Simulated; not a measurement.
# Offsets and T(E) for CdSe/CdS, part 3 of 4

Is the second crystal in CdSe/CdS a barrier for electrons, for holes, or both? The lead is CdSe wurtzite(0001) and the layer set into it CdS wurtzite(0001), on a common net of side 4.295 Å (-2.2 % and +2.3 % against typed lattice constants near PBE's). Layer spacings come from each crystal relaxed along the normal on that net, and the joins take bond lengths estimated from both crystals. The first steps treat the bulk crystals alone. LDA has lattice constants of its own, so the true strain differs. A measured valence offset exists (0.42 eV, CdSe higher) and is compared at the end.

LDA DFT, plane waves, PAW files (the session's first sound run).

So far, slowest decay in the lead, at its filling level (Å⁻¹): step 6 (T(E) of the stack, 20 atoms) 0.0345.

### 7. Transmission through the layer, 24 atoms

Level of this step: LDA DFT, plane waves, PAW files; ballistic transmission by layer matching, the first crystal as both leads.

System of this step: CdSe (16) / CdS (8). The cell holds 24 atoms: 8 Se, 12 Cd and 4 S. Cell: a = 4.295 Å, b = 4.295 Å, c = 40.026 Å, α = 90.0°, β = 90.0°, γ = 120.0°. Regions: 0: CdSe, 16 atoms (8 Se and 8 Cd); 1: CdS, 8 atoms (4 S and 4 Cd). The structure's axis is c.

A thicker layer on the same net, with the same lead.

input.yaml

```yaml
crystal:
  lattice:
    - [4.295, 0.0, 0.0]
    - [-2.1475, 3.7195791093, 0.0]
    - [0.0, 0.0, 40.0264931868]
  atoms:
    - { symbol: Se, position: [0.3333333333, 0.6666666667, 0.0] }
    - { symbol: Cd, position: [0.6666666667, 0.3333333333, 0.0206283442] }
    - { symbol: Se, position: [0.6666666667, 0.3333333333, 0.0858534088] }
    - { symbol: Cd, position: [0.3333333333, 0.6666666667, 0.1064817531] }
    - { symbol: Se, position: [0.3333333333, 0.6666666667, 0.1717068177] }
    - { symbol: Cd, position: [0.6666666667, 0.3333333333, 0.1923351619] }
    - { symbol: Se, position: [0.6666666667, 0.3333333333, 0.2575602265] }
    - { symbol: Cd, position: [0.3333333333, 0.6666666667, 0.2781885708] }
    - { symbol: Se, position: [0.3333333333, 0.6666666667, 0.3434136354] }
    - { symbol: Cd, position: [0.6666666667, 0.3333333333, 0.3640419796] }
    - { symbol: Se, position: [0.6666666667, 0.3333333333, 0.4292670442] }
    - { symbol: Cd, position: [0.3333333333, 0.6666666667, 0.4498953884] }
    - { symbol: Se, position: [0.3333333333, 0.6666666667, 0.5151204531] }
    - { symbol: Cd, position: [0.6666666667, 0.3333333333, 0.5357487973] }
    - { symbol: Se, position: [0.6666666667, 0.3333333333, 0.6009738619] }
    - { symbol: Cd, position: [0.3333333333, 0.6666666667, 0.6216022061] }
    - { symbol: S, position: [0.3333333333, 0.6666666667, 0.6838834897] }
    - { symbol: Cd, position: [0.6666666667, 0.3333333333, 0.6990916516] }
    - { symbol: S, position: [0.6666666667, 0.3333333333, 0.762176672] }
    - { symbol: Cd, position: [0.3333333333, 0.6666666667, 0.7773848339] }
    - { symbol: S, position: [0.3333333333, 0.6666666667, 0.8404698544] }
    - { symbol: Cd, position: [0.6666666667, 0.3333333333, 0.8556780162] }
    - { symbol: S, position: [0.6666666667, 0.3333333333, 0.9187630367] }
    - { symbol: Cd, position: [0.3333333333, 0.6666666667, 0.9339711985] }
kpoints:
  mp_grid: { grid: [8, 8, 1] }
scf:
  occupations: { method: fermi_dirac, width: 0.02585 }
  max_iter: 120
hamiltonian:
  xc: lda
output:
  eigenvalues: true
  dos: { projected: true, e_range: [-5, 7], de: 0.05 }
  transmission:
    leads: [[6, 10]]
    kpoints: [[0.0, 0.0]]
    e_range: [-1.73, 2.27]
    de: 0.05
  write_potential: true
  write_density: true
  volumetric_format: npy
  elf: true
checkpoint:
  write: b8.run
  compress: false
  write_wavefunctions: false
```

Started as:

```sh
dft run input.yaml --threads 4 --pin off --max-ram 16384MiB --backend cpu --events-out ev --progress --plain --runs-dir out
```

Numbers of over 12 decimals in the logs are rounded to 6 here.

What it wrote:

```text
[...]
Crystal: 24 atoms, lattice volume = 639.447 Å³
Basis set: ecut = 420 eV, 12451 PW (Γ)
Bands: 236, of which v1, the nominal top of the filled ones, is band 196 counted from 1 (195 counted from 0)
Symmetry: 6 space group operations
[...]
k-points: 10 of 64 (time reversal used)
[...]
SCF iter   1: F=—  HF=-143972.179334 eV  |F-HF|=—  |Δ(HF+E_count)|=         —  Δρ=7.60e-3  dr2=3.35e-1  ethr=1.77e-3  ⟨swp⟩=5.9  Hψ=8219  notcnv=0  defer=34
[...]
SCF iter   8: F=-143972.077673 eV  HF=-143972.077673 eV  |F-HF|=2.17e-8  |Δ(HF+E_count)|=   3.22e-7  Δρ=2.67e-6  dr2=8.89e-8  ethr=2.55e-11  ⟨swp⟩=9.6  Hψ=10297  notcnv=0
SCF 1 converged in 8 iterations: F = -143972.077673 eV  dr2 = 8.89e-8
[...]
transmission: 9 of 50 steps passed
transmission: 17 of 50 steps passed
[...]
transmission: 50 of 50 steps passed
SCF converged after 8 iterations
Free energy (F): -143972.077673 eV
[...]
Internal energy: -143972.077647 eV  (E = F + TS)
E sigma→0 (E₀):  -143972.077660 eV
Entropy (-TS):   -0.000026 eV (-0.001 meV/atom)
Fermi energy:    7.603962 eV
[...]
--- Band table (eV; the first three rows and the last of 10) ---
  k-point 0: bands = [... 192 lower, 7.2409, 7.2409, 7.4264, 7.4264, 7.7630, 8.4490, 8.4786, 8.6886, ... 36 higher]
  k-point 1: bands = [... 192 lower, 7.0414, 7.1050, 7.2240, 7.2977, 8.6718, 9.0463, 9.1159, 9.2981, ... 36 higher]
  k-point 2: bands = [... 192 lower, 6.7580, 6.7900, 6.9389, 6.9936, 9.5630, 9.7839, 9.9110, 10.0058, ... 36 higher]
  k-point 9: bands = [... 192 lower, 6.0648, 6.1018, 6.2931, 6.3712, 10.8769, 10.9157, 11.1373, 11.1681, ... 36 higher]
--- Transmission ---
  basis      : 139 plane waves across, 50 finite elements along
  points     : 1, as listed
[...]
channels       : 0.000000e0 a spin
[...]
slowest decay  : 0.0261 /Å at (0.0000, 0.0000)
  junction   : crystal 0 to crystal 0, 18.90 to 52.05 Å
    transmission   : 0.000000e0 a spin
[...]
```

It took 77 s on 4 threads of Arm Neoverse V1, shared host; peak memory 3.3 GiB.

The run converged, but its result is set aside: the leads' potential steps by 186 meV from one period to the next, far too much for a lead.

### 8. Aligning the bands

This step: Band offsets by the line-up of averaged potentials, LDA DFT, plane waves, PAW files.

The middles of both crystals in the thickest stack are taken as bulk-like. The averaged potential there ties each bulk run's band edges to one scale.

align.yaml

```yaml
offset:
  left: { bulk: { run: CdSe.run }, window: [7.406, 16.531], period: 6.8728 }
  right: { bulk: { run: CdS.run }, window: [28.999, 35.267], period: 6.2676 }
  interface: { run: b8.run, axis: 3 }
```

Started as:

```sh
dft align-bands align.yaml -- --threads 4 --pin off
```

What it wrote:

```text
valence offset -0.406 eV, conduction offset +0.011 eV (right less left)
  left: levels by lda on the potential of lda; from 7.41 to 16.53 Å its average varies by 0.1999 eV and climbs by -0.1999; the bulk's density to 0.00 %
  right: levels by lda on the potential of lda; from 29.00 to 35.27 Å its average varies by 0.3276 eV and climbs by +0.3276; the bulk's density to 0.00 %
  line-up -0.7271 eV
  of the cell's run: the potential's macroscopic average varies by 0.1999 eV from 7.406 to 16.531 Å, more than 0.03 eV: the crystal is too thin there to have an interior, or the window reaches out of it, or the period is not the layers'; the potential's macroscopic average varies by 0.3276 eV from 28.999 to 35.267 Å, more than 0.03 eV: the crystal is too thin there to have an interior, or the window reaches out of it, or the period is not the layers'
```

Run time: 13 s. Hardware: 4 threads.

Numbers from this step:

```yaml
valence_band_offset: -0.4063 eV
conduction_band_offset: 0.01145 eV
line_up_of_the_mean_potentials: -0.7271 eV
climb_of_the_potential_across_the_left_window: -0.1999 eV
climb_of_the_potential_across_the_right_window: 0.3276 eV
```

The valence offset is -0.41 eV. The program warns that the averaged potential varies by up to 0.33 eV inside a window, over its limit of 0.03 eV, so these middles are not quite bulk-like. The climbs have opposite signs, a built-in field, so the offset depends on where the windows lie. By hand: the valence edge lies +0.706 eV from the mean potential in the first crystal and +1.027 eV in the second, and the means differ by -0.727 eV across the join, so the offset is (+1.027) − (+0.706) + (-0.727) = -0.406 eV.

### 9. The alignment as a diagram

This step: Band alignment, LDA DFT, plane waves, PAW files.

No new run: the edges on one scale.

Band alignment, in eV, zero at the valence edge of the left side:

```csv
,conduction bottom,valence top
CdSe (LDA),0.45,0.00
CdS (LDA),0.47,-0.41
```

### 10. Relaxing the interfaces

This step: LDA DFT, plane waves, PAW files.

The stack is relaxed at a fixed cell, since the spacings at the joins were only estimated. The total length stays as laid. The atoms in the middle of the lead are held.

input.yaml: that of step 7 with these lines changed.

```diff
@@ -33,3 +33,3 @@
 scf:
-  occupations: { method: fermi_dirac, width: 0.02585 }
+  occupations: { method: fixed }
   max_iter: 120
@@ -38,16 +38,7 @@
 output:
-  eigenvalues: true
-  dos: { projected: true, e_range: [-5, 7], de: 0.05 }
-  transmission:
-    leads: [[6, 10]]
-    kpoints: [[0.0, 0.0]]
-    e_range: [-1.73, 2.27]
-    de: 0.05
-  write_potential: true
-  write_density: true
-  volumetric_format: npy
-  elf: true
-checkpoint:
-  write: b8.run
-  compress: false
-  write_wavefunctions: false
+  eigenvalues: false
+  forces: true
+relax:
+  f_tol: 0.03
+  max_steps: 40
+  constraints: [{ sites: [4, 5, 6, 7, 8, 9, 10, 11] }]
```

Started as:

```sh
dft run input.yaml --threads 4 --pin off --max-ram 16384MiB --backend cpu --events-out ev --progress --plain --runs-dir out
```

What it wrote:

```text
settings of this run that can trade accuracy for cost: output.eigenvalues: false. Do not mix this run's numbers with those of runs without the same settings; the input reference describes each key
[...]
Crystal: 24 atoms, lattice volume = 639.447 Å³
Basis set: ecut = 420 eV, 12451 PW (Γ)
Bands: 236, of which v1, the nominal top of the filled ones, is band 196 counted from 1 (195 counted from 0)
Symmetry: 6 space group operations
[...]
k-points: 10 of 64 (time reversal used)
[...]
SCF iter   1: F=—  HF=-143972.179203 eV  |F-HF|=—  |Δ(HF+E_count)|=         —  Δρ=7.61e-3  dr2=3.36e-1  ethr=1.77e-3  ⟨swp⟩=4.9  Hψ=6570  notcnv=0  defer=372
[...]
SCF iter   6: F=-143972.077665 eV  HF=-143972.077668 eV  |F-HF|=2.92e-6  |Δ(HF+E_count)|=   1.31e-5  Δρ=2.61e-5  dr2=7.96e-6  ethr=5.74e-9  ⟨swp⟩=4.0  Hψ=7665  notcnv=0
SCF 1 converged in 6 iterations: F = -143972.077665 eV  dr2 = 7.96e-6
[...]
relax step   1: F+E_penalty+E_count = -143972.07766542 eV  Δ(F+E_penalty+E_count) = +0.000e0 eV  max|allowed force component| = 1.386e-1 eV/Å  Δτ_max = 0.0000 Å  (6 SCF iters, dr2 threshold 2.25e-5 eV, accepted)
[...]
SCF iter   6: F=-143972.084108 eV  HF=-143972.084108 eV  |F-HF|=2.36e-7  |Δ(HF+E_count)|=   3.07e-7  Δρ=5.51e-6  dr2=3.79e-7  ethr=3.06e-10  ⟨swp⟩=4.0  Hψ=7342  notcnv=0
SCF 2 converged in 6 iterations: F = -143972.084108 eV  dr2 = 3.79e-7
[...]
relax step   2: F+E_penalty+E_count = -143972.08410768 eV  Δ(F+E_penalty+E_count) = -6.442e-3 eV  max|allowed force component| = 3.819e-2 eV/Å  Δτ_max = 0.0491 Å  (6 SCF iters, dr2 threshold 1.20e-6 eV, accepted)
SCF iter   1: F=—  HF=-143972.085839 eV  |F-HF|=—  |Δ(HF+E_count)|=         —  Δρ=3.46e-4  dr2=6.29e-4  ethr=1.97e-6  ⟨swp⟩=4.8  Hψ=4057  notcnv=0  defer=380
[...]
SCF iter   5: F=-143972.084577 eV  HF=-143972.084577 eV  |F-HF|=4.05e-8  |Δ(HF+E_count)|=   1.28e-7  Δρ=2.36e-6  dr2=7.30e-8  ethr=2.55e-11  ⟨swp⟩=3.0  Hψ=8038  notcnv=0
SCF 3 converged in 5 iterations: F = -143972.084577 eV  dr2 = 7.30e-8
relax step   3: F+E_penalty+E_count = -143972.08457700 eV  Δ(F+E_penalty+E_count) = -4.693e-4 eV  max|allowed force component| = 8.039e-3 eV/Å  Δτ_max = 0.0077 Å  (5 SCF iters, accepted)
SCF converged after 5 iterations
Free energy (F): -143972.084577 eV
[...]
Internal energy: -143972.084577 eV  (E = F + TS)
E sigma→0 (E₀):  -143972.084577 eV
Fermi energy:    7.350007 eV
[...]
--- Forces (eV/Å), atoms counted from 1 ---
  atom   1  Se     0.00000000     0.00000000    -0.00710156
  atom   2  Cd     0.00000000    -0.00000000     0.00435831
  atom   3  Se     0.00000000    -0.00000000    -0.00613492
  atom   4  Cd    -0.00000000     0.00000000     0.00451078
  atom   5  Se     0.00000000     0.00000000     0.03583878
  atom   6  Cd     0.00000000    -0.00000000    -0.04600776
  atom   7  Se     0.00000000    -0.00000000     0.04614991
  atom   8  Cd     0.00000000     0.00000000    -0.04605388
  atom   9  Se     0.00000000     0.00000000     0.04577592
  atom  10  Cd     0.00000000    -0.00000000    -0.04590890
  atom  11  Se     0.00000000    -0.00000000     0.04578625
  atom  12  Cd     0.00000000     0.00000000    -0.03751250
  atom  13  Se     0.00000000     0.00000000    -0.00207077
  atom  14  Cd     0.00000000    -0.00000000     0.00625932
  atom  15  Se    -0.00000000    -0.00000000    -0.00486425
  atom  16  Cd     0.00000000     0.00000000     0.00533830
  atom  17  S      0.00000000     0.00000000    -0.00660692
  atom  18  Cd     0.00000000    -0.00000000     0.00046485
  atom  19  S      0.00000000    -0.00000000    -0.00063040
  atom  20  Cd     0.00000000     0.00000000     0.00130506
  atom  21  S      0.00000000     0.00000000    -0.00210953
  atom  22  Cd     0.00000000    -0.00000000     0.00095891
  atom  23  S      0.00000000    -0.00000000     0.00803873
  atom  24  Cd     0.00000000     0.00000000     0.00027831
  max |Σ_I F_I| component: 6.21e-5 eV/Å
--- Relaxed structure (3 steps of the walk, 3 accepted, 0 SCFs on fresh bases) ---
  F+E_penalty+E_count = -143972.08457700 eV   max|allowed force component| = 8.039e-3 eV/Å
  atoms:
    - { symbol: Se, position: [0.333333, 0.666667, 0.000570649] }
    - { symbol: Cd, position: [0.666667, 0.333333, 0.020775] }
    - { symbol: Se, position: [0.666667, 0.333333, 0.086124] }
    - { symbol: Cd, position: [0.333333, 0.666667, 0.106388] }
    - { symbol: Se, position: [0.333333, 0.666667, 0.171707] }
    - { symbol: Cd, position: [0.666667, 0.333333, 0.192335] }
    - { symbol: Se, position: [0.666667, 0.333333, 0.2575602265] }
    - { symbol: Cd, position: [0.333333, 0.666667, 0.278189] }
    - { symbol: Se, position: [0.333333, 0.666667, 0.343414] }
    - { symbol: Cd, position: [0.666667, 0.333333, 0.364042] }
    - { symbol: Se, position: [0.666667, 0.333333, 0.429267] }
    - { symbol: Cd, position: [0.333333, 0.666667, 0.449895] }
    - { symbol: Se, position: [0.333333, 0.666667, 0.515170] }
    - { symbol: Cd, position: [0.666667, 0.333333, 0.535441] }
    - { symbol: Se, position: [0.666667, 0.333333, 0.600775] }
    - { symbol: Cd, position: [0.333333, 0.666667, 0.621133] }
    - { symbol: S, position: [0.333333, 0.666667, 0.683780] }
    - { symbol: Cd, position: [0.666667, 0.333333, 0.699661] }
    - { symbol: S, position: [0.666667, 0.333333, 0.762344] }
    - { symbol: Cd, position: [0.333333, 0.666667, 0.778110] }
    - { symbol: S, position: [0.333333, 0.666667, 0.840818] }
    - { symbol: Cd, position: [0.666667, 0.333333, 0.856577] }
    - { symbol: S, position: [0.666667, 0.333333, 0.919275] }
    - { symbol: Cd, position: [0.333333, 0.666667, 0.935092] }
[...]
```

Run time: 1.7 min. Hardware: 4 threads; peak memory 3.1 GiB.

The steps of the relaxation:

| step | energy less that of the first step (eV) | largest force component (eV/Å) |
| --- | --- | --- |
| 1 | 0.0000 | 0.1386 |
| 2 | -0.0064 | 0.0382 |
| 3 | -0.0069 | 0.0080 |

Forces are held to the 6 operations that the run works with; a distortion that breaks them can't arise in this run.

The atoms that moved most (Å):

| atom | dx | dy | dz | length |
| --- | --- | --- | --- | --- |
| Cd24 | 0.000 | 0.000 | 0.045 | 0.045 |
| Cd22 | 0.000 | 0.000 | 0.036 | 0.036 |
| Cd20 | 0.000 | 0.000 | 0.029 | 0.029 |
| Se1 | 0.000 | 0.000 | 0.023 | 0.023 |
| Cd18 | 0.000 | 0.000 | 0.023 | 0.023 |
| S23 | 0.000 | 0.000 | 0.020 | 0.020 |
| Cd16 | 0.000 | 0.000 | -0.019 | 0.019 |
| S21 | 0.000 | 0.000 | 0.014 | 0.014 |

This step gave:

| Quantity | Value |
| --- | --- |
| free energy | -143972.0846 eV |
| Fermi energy | 7.350 eV |

The largest force component on a free atom ends at 0.0080 eV/Å.

### 11. T(E) with relaxed joins

This step: LDA DFT, plane waves, PAW files; ballistic transmission by layer matching, the first crystal as both leads.

T(E) again on the relaxed positions.

input.yaml

```yaml
crystal:
  lattice:
    - [4.295, 0.0, 0.0]
    - [-2.1475, 3.7195791093, 0.0]
    - [0.0, 0.0, 40.0264931868]
  atoms:
    - { symbol: Se, position: [0.3333333333, 0.6666666667, 0.0005706489] }
    - { symbol: Cd, position: [0.6666666667, 0.3333333333, 0.0207753245] }
    - { symbol: Se, position: [0.6666666667, 0.3333333333, 0.0861239444] }
    - { symbol: Cd, position: [0.3333333333, 0.6666666667, 0.1063884706] }
    - { symbol: Se, position: [0.3333333333, 0.6666666667, 0.1717068177] }
    - { symbol: Cd, position: [0.6666666667, 0.3333333333, 0.1923351619] }
    - { symbol: Se, position: [0.6666666667, 0.3333333333, 0.2575602265] }
    - { symbol: Cd, position: [0.3333333333, 0.6666666667, 0.2781885708] }
    - { symbol: Se, position: [0.3333333333, 0.6666666667, 0.3434136354] }
    - { symbol: Cd, position: [0.6666666667, 0.3333333333, 0.3640419796] }
    - { symbol: Se, position: [0.6666666667, 0.3333333333, 0.4292670442] }
    - { symbol: Cd, position: [0.3333333333, 0.6666666667, 0.4498953884] }
    - { symbol: Se, position: [0.3333333333, 0.6666666667, 0.5151698864] }
    - { symbol: Cd, position: [0.6666666667, 0.3333333333, 0.5354410329] }
    - { symbol: Se, position: [0.6666666667, 0.3333333333, 0.6007747475] }
    - { symbol: Cd, position: [0.3333333333, 0.6666666667, 0.621133393] }
    - { symbol: S, position: [0.3333333333, 0.6666666667, 0.68378032] }
    - { symbol: Cd, position: [0.6666666667, 0.3333333333, 0.6996612364] }
    - { symbol: S, position: [0.6666666667, 0.3333333333, 0.7623443514] }
    - { symbol: Cd, position: [0.3333333333, 0.6666666667, 0.7781095712] }
    - { symbol: S, position: [0.3333333333, 0.6666666667, 0.8408175698] }
    - { symbol: Cd, position: [0.6666666667, 0.3333333333, 0.8565765945] }
    - { symbol: S, position: [0.6666666667, 0.3333333333, 0.9192746787] }
    - { symbol: Cd, position: [0.3333333333, 0.6666666667, 0.9350915804] }
kpoints:
  mp_grid: { grid: [8, 8, 1] }
scf:
  occupations: { method: fermi_dirac, width: 0.02585 }
  max_iter: 120
hamiltonian:
  xc: lda
output:
  eigenvalues: true
  transmission:
    leads: [[6, 10]]
    kpoints: [[0.0, 0.0]]
    e_range: [-1.73, 2.27]
    de: 0.05
  write_potential: true
  write_density: true
  volumetric_format: npy
checkpoint:
  write: relaxed.run
  compress: false
  write_wavefunctions: false
```

What it wrote:

```text
[...]
Crystal: 24 atoms, lattice volume = 639.447 Å³
Basis set: ecut = 420 eV, 12451 PW (Γ)
Bands: 236, of which v1, the nominal top of the filled ones, is band 196 counted from 1 (195 counted from 0)
Symmetry: 6 space group operations
[...]
k-points: 10 of 64 (time reversal used)
[...]
SCF iter   1: F=—  HF=-143972.184475 eV  |F-HF|=—  |Δ(HF+E_count)|=         —  Δρ=7.59e-3  dr2=3.24e-1  ethr=1.77e-3  ⟨swp⟩=5.9  Hψ=8221  notcnv=0  defer=33
[...]
SCF iter   8: F=-143972.084578 eV  HF=-143972.084578 eV  |F-HF|=2.18e-8  |Δ(HF+E_count)|=   3.32e-7  Δρ=2.66e-6  dr2=9.11e-8  ethr=2.55e-11  ⟨swp⟩=9.4  Hψ=10106  notcnv=0
SCF 1 converged in 8 iterations: F = -143972.084578 eV  dr2 = 9.11e-8
[...]
transmission: 9 of 50 steps passed
transmission: 17 of 50 steps passed
[...]
transmission: 50 of 50 steps passed
SCF converged after 8 iterations
Free energy (F): -143972.084578 eV
[...]
Internal energy: -143972.084572 eV  (E = F + TS)
E sigma→0 (E₀):  -143972.084575 eV
Entropy (-TS):   -0.000006 eV (-0.000 meV/atom)
Fermi energy:    7.573256 eV
[...]
--- Band table (eV; the first three rows and the last of 10) ---
  k-point 0: bands = [... 192 lower, 7.2038, 7.2121, 7.3500, 7.3500, 7.7778, 8.4616, 8.4837, 8.7902, ... 36 higher]
  k-point 1: bands = [... 192 lower, 7.0104, 7.0697, 7.1799, 7.2230, 8.7212, 9.0622, 9.0998, 9.3919, ... 36 higher]
  k-point 2: bands = [... 192 lower, 6.7328, 6.7569, 6.8754, 6.9206, 9.6441, 9.8012, 9.9007, 10.0566, ... 36 higher]
  k-point 9: bands = [... 192 lower, 6.0672, 6.1031, 6.2442, 6.2963, 10.9248, 10.9462, 11.1520, 11.1684, ... 36 higher]
--- Transmission ---
  basis      : 139 plane waves across, 50 finite elements along
  points     : 1, as listed
[...]
channels       : 0.000000e0 a spin
[...]
slowest decay  : 0.0307 /Å at (0.0000, 0.0000)
  junction   : crystal 0 to crystal 0, 18.90 to 52.05 Å
    transmission   : 0.000000e0 a spin
[...]
```

Wall time 71 s (4 threads); peak memory 3.3 GiB.

The run converged, but its result is set aside: the leads' potential steps by 136 meV from one period to the next, far too much for a lead.

### 12. Band offsets on the relaxed joins

This step: Band offsets by the line-up of averaged potentials, LDA DFT, plane waves, PAW files.

The spacings at the joins set the interface dipole, so the alignment is repeated on the relaxed stack.

align.yaml

```yaml
offset:
  left: { bulk: { run: CdSe.run }, window: [7.406, 16.531], period: 6.8728 }
  right: { bulk: { run: CdS.run }, window: [28.999, 35.267], period: 6.2676 }
  interface: { run: relaxed.run, axis: 3 }
```

Started as:

```sh
dft align-bands align.yaml -- --threads 4 --pin off
```

What it wrote:

```text
valence offset -0.349 eV, conduction offset +0.069 eV (right less left)
[...]
line-up -0.6695 eV
[...]
```

Elapsed: 0.31 s, on 4 threads.

Numbers from this step:

```
valence-band offset                            : -0.3487 eV
conduction-band offset                         : 0.06909 eV
line-up of the mean potentials                 : -0.6695 eV
climb of the potential across the left window  : -0.1556 eV
climb of the potential across the right window : 0.1973 eV
```

The valence offset is -0.35 eV. The program warns that the averaged potential varies by up to 0.20 eV inside a window, over its limit of 0.03 eV, so these middles are not quite bulk-like. The climbs have opposite signs, a built-in field, so the offset depends on where the windows lie. By hand: the valence edge lies +0.706 eV from the mean potential in the first crystal and +1.027 eV in the second, and the means differ by -0.669 eV across the join, so the offset is (+1.027) − (+0.706) + (-0.669) = -0.349 eV.

(Part 3 of 4 ends here.)

[Logs are printed without paths, hosts, clocks, repeated set-up lines and the standing remarks that a program may print on its own settings, such as how far it seeks lower states.]

[Hosts, paths, dates, database ids (printed as entryN), source tags and the programs' standing remarks are cut or masked in the printed files.]
